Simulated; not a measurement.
Planning a GW calculation on MoS2 (2H monolayer).

The cell holds 3 atoms: 1 Mo and 2 S. Its edges and angles: a = 3.185 Å, b = 3.185 Å, c = 29.500 Å, α = 90.0°, β = 90.0°, γ = 120.0°. Vacuum lies along c.

```xyz
3
Lattice="3.1847 0.0000 0.0000 -1.5924 2.7581 0.0000 0.0000 0.0000 29.5000" Properties=species:S:1:pos:R:3
Mo    0.0000    1.8387   14.7500
S     1.5924    0.9194   16.3127
S     1.5924    0.9194   13.1873
```

The structure was relaxed with PBE. The runs that relaxed it are not among those shown. PAW set soft_1, made with PBE.

Runs so far (start PBE, default PAW files, 9×9×1 mesh). Times are wall times on 1 × NVIDIA H100 80GB HBM3 (shared by 6 runs) with 3 threads of AMD EPYC 7R13 (Zen 3), shared host. The host was busy with other work, so they are no guide to cost.

| bands summed | cutoff (eV) | gap on the mesh (eV) | time |
| --- | --- | --- | --- |
| 124 | 33 | 2.415 | 23 s |
| 328 | 66 | 2.409 | 54 s |
| 691 | 110 | 2.418 | 87 s |

Q: What should the next rung give, with 1260 bands and screening to 165 eV, and where is the limit?

The error falls about as one over the bands when the cutoff rises with them. A line through the two highest rungs given predicts 2.421 eV; the run gave 2.422 eV, close to it. The two highest rungs put the limit near 2.427 eV, the pair below near 2.426 eV; their difference is a rough measure of what is unsettled in bands and cutoff; the mesh is a separate error.

Gaps are over the mesh's points; an edge off the mesh would be missed. Limits: not at the basis limit; coarse mesh for a sheet; no spin-orbit coupling.

[Paths, hosts, dates, memory and timing lines, banners, echoed tables and standing remarks are left out of the program output.]

[Logs are printed without paths, hosts, clocks, repeated set-up lines and the standing remarks that a program may print on its own settings, such as how far it seeks lower states.]

[Runs of the session that timed out or met a known fault of the program may be left out.]

[Cells called generated may have been cut or substituted from an entry of the Crystallography Open Database or the Materials Project.]

[Hosts, paths, dates, database ids (printed as entryN), source tags and the programs' standing remarks are cut or masked in the printed files.]
